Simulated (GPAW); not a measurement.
# 2H-LaBr2 monolayer: work function by functional and basis, part 2 of 2

Aim: the work function of both faces of 2H-LaBr2 monolayer, and its spread over functionals and bases.

GPAW 26.7.0; GPAW, PAW setups; layer in a repeated cell with vacuum, relaxation of atoms and in-plane cell (the session's first sound run).

So far, upper work function (eV): step 3 (plane waves, PBE) 3.98; step 7 (LDA) 4.24; step 9 (mode fd, grid spacing 0.18 Å, PBE, GPAW) 3.98.

## 10. Atomic orbitals: mode = "lcao"

Level of this step: GPAW, PAW setups; slab in vacuum (GPAW).

Atom-centred orbitals end a few angstrom from the surface, which tests how much the density's tail matters.

run.py

```python
import json
import numpy as np
from ase import Atoms
from gpaw import GPAW

slab = Atoms(
    ['Br', 'La', 'Br'],
    positions=[
        [-0.00000, 2.39625, 9.00000],
        [0.00000, -0.00000, 10.90262],
        [-0.00000, 2.39625, 12.80525]],
    cell=[[4.15043, -0.0, 0.0], [-2.07522, 3.59438, 0.0], [0.0, 0.0, 21.8052]],
    pbc=[True, True, False])

slab.calc = GPAW(mode='lcao', basis='dzp', h=0.18, xc='PBE', kpts={'size': (9, 9, 1), 'gamma': True},
                 occupations={'name': 'fermi-dirac', 'width': 0.05}, nbands='120%',
                 convergence={'density': 1e-05}, maxiter=200,
                 poissonsolver={'dipolelayer': 'xy'},
                 symmetry={'tolerance': 1e-3}, txt='slab.txt')
result = {}
energy = slab.get_potential_energy()
fermi = slab.calc.get_fermi_level()
v = slab.calc.get_electrostatic_potential().mean((0, 1)) - fermi
n = slab.calc.get_pseudo_density().mean((0, 1))
L = slab.cell[2, 2]
z = np.arange(len(v)) * L / len(v)
low, high = slab.positions[:, 2].min(), slab.positions[:, 2].max()
below, above = np.interp([low - 6.8, high + 6.8], z, v)
slopes = [np.interp(x, z, np.gradient(v, z)) for x in (low - 6.8, high + 6.8)]
eps = np.array([[slab.calc.get_eigenvalues(k, s) for k in range(len(slab.calc.get_ibz_k_points()))]
                for s in range(slab.calc.get_number_of_spins())]) - fermi
top, bottom = eps[eps < 0].max(), eps[eps > 0].min()
dipole = slab.get_dipole_moment()[2]
print(f'energy {energy:.4f} eV, Fermi level {fermi:.4f} eV, dipole {dipole:.5f} e A')
print(f'potential 6.8 A off the faces, from the Fermi level: lower {below:.4f} eV, upper {above:.4f} eV')
print(f'slope of the potential there: lower {slopes[0]:.5f}, upper {slopes[1]:.5f} eV/A')
print(f'nearest levels on the mesh: {top:.4f} and {bottom:.4f} eV')
print('magnetic moment', round(slab.get_magnetic_moment(), 3))
result.update(energy=energy, fermi=fermi, dipole=dipole, below=below, above=above, slopes=slopes, edges=[top, bottom],
              z=z.tolist(), v=v.tolist(), n=n.tolist(), positions=slab.positions.tolist(),
              forces=slab.get_forces(apply_constraint=False).tolist(), moments=slab.get_magnetic_moments().tolist())
json.dump(result, open('result.json', 'w'))
```

Run with:

```sh
> OMP_NUM_THREADS=1 OPENBLAS_NUM_THREADS=1 python run.py
```

What it wrote:

```text
energy -11.6288 eV, Fermi level -3.8340 eV, dipole 0.00065 e A
potential 6.8 A off the faces, from the Fermi level: lower 3.8380 eV, upper 3.8301 eV
slope of the potential there: lower -0.00000, upper -0.00000 eV/A
nearest levels on the mesh: -0.0139 and 0.0112 eV
magnetic moment 0.0
```

Elapsed: 2.2 min, on 1 thread of Intel Xeon Platinum 8175M at 2.50GHz (Skylake/Cascade Lake), shared host; peak memory 0.36 GiB.

Numbers from this step:

```
levels nearest the Fermi level on the mesh : -0.01393, 0.01120 eV from the Fermi level
upper work function                        : 3.830 eV
lower work function                        : 3.838 eV
```

The electrostatic potential energy of an electron (without an applied field's), less the Fermi level, planar mean by z:

z (Å), electrostatic potential energy of an electron (without an applied field's), less the Fermi level, planar mean (eV) and a bar from the least value:
```
        0        3.8 ##############################
        1        3.8 ##############################
        2        3.8 ##############################
        3        3.8 ##############################
        4        3.8 ##############################
        5        3.8 ##############################
        6        3.8 ##############################
        7        3.8 ##############################
        8        2.4 ############################
        9      -11.0 #############
       10       -4.1 #####################
       11      -22.9 
       12       -3.3 ######################
       13       -9.0 ################
       14        3.1 #############################
       15        3.8 ##############################
       16        3.8 ##############################
       17        3.8 ##############################
       18        3.8 ##############################
       19        3.8 ##############################
       20        3.8 ##############################
       21        3.8 ##############################
```

The upper face's work function is 3.830 eV, against 3.983 eV in the first plane-wave PBE run at this geometry.

## 11. Cost and result by level

Times are for 1 thread of Intel Xeon Platinum 8175M at 2.50GHz (Skylake/Cascade Lake), shared host. Results by setting:

| no. | run | upper work function (eV) | lower work function (eV) | time | memory (GiB) |
| --- | --- | --- | --- | --- | --- |
| 1 | pw | 3.983 | 3.991 | 36 s | 0.25 |
| 2 | LDA | 4.240 | 4.248 | 25 s | 0.23 |
| 3 | fd | 3.983 | 3.991 | 3.1 min | 0.51 |
| 4 | lcao | 3.830 | 3.838 | 2.2 min | 0.36 |

## 12. Side by side

Results and costs are gathered.

This step: comparison of work functions, dipole and cost (GPAW 26.7.0).

Ladder, by row:

| step | code | work function, upper (eV) | work function, lower (eV) | dipole (e Å) | wall time (s) | peak memory (GiB) | threads |
| --- | --- | --- | --- | --- | --- | --- | --- |
| pw | GPAW | 3.983 | 3.991 | 5.95e-4 | 36.2 | 0.25 | 1 |
| LDA | GPAW | 4.24 | 4.248 | 5.93e-4 | 25.04 | 0.23 | 1 |
| fd | GPAW | 3.983 | 3.991 | 6.51e-4 | 183 | 0.51 | 1 |
| lcao | GPAW | 3.83 | 3.838 | 6.51e-4 | 133.7 | 0.36 | 1 |

## 13. A changed run

One more run, with changed settings.

This step: GPAW, PAW setups; slab in vacuum (GPAW 26.7.0).

run.py, as its differences from that of step 10:

```diff
@@ -3,3 +3,3 @@
 from ase import Atoms
-from gpaw import GPAW
+from gpaw import GPAW, PW
 
@@ -14,5 +14,5 @@
 
-slab.calc = GPAW(mode='lcao', basis='dzp', h=0.18, xc='PBE', kpts={'size': (9, 9, 1), 'gamma': True},
-                 occupations={'name': 'fermi-dirac', 'width': 0.05}, nbands='120%',
-                 convergence={'density': 1e-05}, maxiter=200,
+slab.calc = GPAW(mode=PW(400), xc='PBE', kpts={'size': (9, 9, 1), 'gamma': True},
+                 occupations={'name': 'fermi-dirac', 'width': 2.0}, nbands='160%',
+                 convergence={'density': 1e-05}, maxiter=50,
                  poissonsolver={'dipolelayer': 'xy'},
```

What it wrote:

```text
gpaw.KohnShamConvergenceError
```

Run time: 2.4 min. Hardware: 1 thread; peak memory 0.25 GiB.

The run stopped without converging, so none of its numbers is a property of the system.

The fault put into the input: a smearing of electronvolts, under a cap of 50 iterations, which ended the run (width = 2.0).

## 14. Results

| Quantity | Value |
| --- | --- |
| work function, upper and lower face | 3.983 and 3.991 eV |
| dipole along the normal | 6.0e-4 e Å |

With plane waves and PBE the work function is 3.98 eV on the upper face and 3.99 eV on the lower. Over the sound runs of the table the upper face's work function spans 3.830 (lcao) to 4.240 eV (LDA). Atomic orbitals miss the plane-wave value by -0.15 eV, since they describe the tail of the density in the vacuum poorly. The small printed dipole stands for a step of -7.2 meV from the lower to the upper face, and the probes find -7.9 meV; values this small are near the numerical noise of both. The cell holds an odd number of electrons, so without spin polarisation it must come out metallic and without a moment, whatever its true state. The layer's cell and atoms come from the relaxation; spin-orbit coupling and temperature are left out.

[Logs are printed without paths, hosts, clocks, repeated set-up lines and the standing remarks that a program may print on its own settings, such as how far it seeks lower states.]

[Hosts, paths, dates, database ids (printed as entryN), source tags and the programs' standing remarks are cut or masked in the printed files.]
